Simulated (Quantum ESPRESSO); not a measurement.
## Ga1-xAlxN: energy of mixing

What does it cost to mix the two end members?

Calculated with Quantum ESPRESSO 7.5, PBEsol, GBRV 1.5 ultrasoft potentials, cutoff 680 eV, Fermi–Dirac smearing 0.02 eV, k-mesh 5×5×5, no spin polarisation, no spin-orbit coupling.

Each composition is one ordered cell of the wurtzite structure with 8 sites to fill (x is the share of Al on the Ga sites), chosen so that its near-neighbour pairs are as close to random as the cell allows, with cell and atoms relaxed. The cell at x = 0.125: a = 6.3483 Å, b = 6.3483 Å, c = 5.1658 Å, α = 90.00°, β = 90.00°, γ = 120.00°.

```
atom       x       y       z
  Ga  0.3325  0.1675  0.5001
  Ga  0.1673  0.8336  0.0006
  Ga  0.3325  0.6650  0.5001
  Ga  0.6664  0.3327  0.0006
  Ga  0.8350  0.1675  0.5001
  Ga  0.6664  0.8336  0.0006
  Ga  0.8333  0.6667  0.5005
  Al  0.1667  0.3333  0.0010
   N  0.3299  0.1701  0.1211
   N  0.1667  0.3333  0.6332
   N  0.3299  0.6597  0.1211
   N  0.1673  0.8336  0.6226
   N  0.8403  0.1701  0.1211
   N  0.6664  0.3327  0.6226
   N  0.8333  0.6667  0.1233
   N  0.6664  0.8336  0.6226
```

```
    x   formula  space group  mixing energy for each mixed site (meV)
    0       GaN       P6_3mc                                      0.0
0.125   AlGa7N8         P3m1                                      4.8
 0.25   AlGa3N4       Cmc2_1                                      7.9
0.375  Al3Ga5N8           Cm                                     10.6
0.625  Al5Ga3N8           Cm                                     10.9
 0.75   Al3GaN4       Cmc2_1                                      8.3
0.875   Al7GaN8         P3m1                                      5.3
    1       AlN       P6_3mc                                      0.0
```

**Question.** Fit the trend and give the value at x = 0.5, a row left out above.

The law is y = (1 − x) y0 + x y1 − b x(1 − x). With w = x(1 − x) and δ the distance of each inner row from the straight line, b = −Σδw/Σw².

```csv
x,w,δ
0.125,0.1094,4.8
0.25,0.1875,7.9
0.375,0.2344,10.6
0.625,0.2344,10.9
0.75,0.1875,8.3
0.875,0.1094,5.3
```

Σδw = 9.181 and Σw² = 0.2041, so b = −45 meV. At x = 0.5 the law gives 11.2 meV. The run itself gives 10.5 meV, so the estimate misses by 0.7 meV; the fitted rows themselves lie up to 0.5 meV off the law.

The interaction parameter of a regular solution is Ω = −b = 45 meV for each mixed site. It is positive, and Ω/2k_B = 261 K is the top of the miscibility gap in that model, a rough figure that leaves out vibrations, ordering and substrate strain.

One small ordered cell stands for each composition, so a random alloy may differ.

Measured cost of this study's runs, whether or not they are used above (Quantum ESPRESSO's pw.x, cell relaxation, bands at fixed density and linear response, PBEsol, 16 atoms, k-mesh 5×5×5, cutoff 680.3 eV), on shared hosts:

| formula | hardware | wall time |
| --- | --- | --- |
| GaN | 8 MPI ranks of Arm Neoverse V1 | 37 min |
| AlGa7N8 | 8 MPI ranks of Arm Neoverse V1 | 44 min |
| AlGa3N4 | 8 MPI ranks of Arm Neoverse V1 | 56 min |
| Al3Ga5N8 | 8 MPI ranks of Arm Neoverse V1 | 57 min |
| AlGaN2 | 8 MPI ranks of Arm Neoverse N1 | 88 min |
| Al5Ga3N8 | 8 MPI ranks of Arm Neoverse V1 | 40 min |
| Al3GaN4 | 8 MPI ranks of Arm Neoverse V1 | 28 min |
| Al7GaN8 | 8 MPI ranks of Arm Neoverse V1 | 16 min |
| AlN | 4 MPI ranks of Arm Neoverse V2 | 11 min |

[Logs are printed without paths, hosts, clocks, repeated set-up lines and the standing remarks that a program may print on its own settings, such as how far it seeks lower states.]
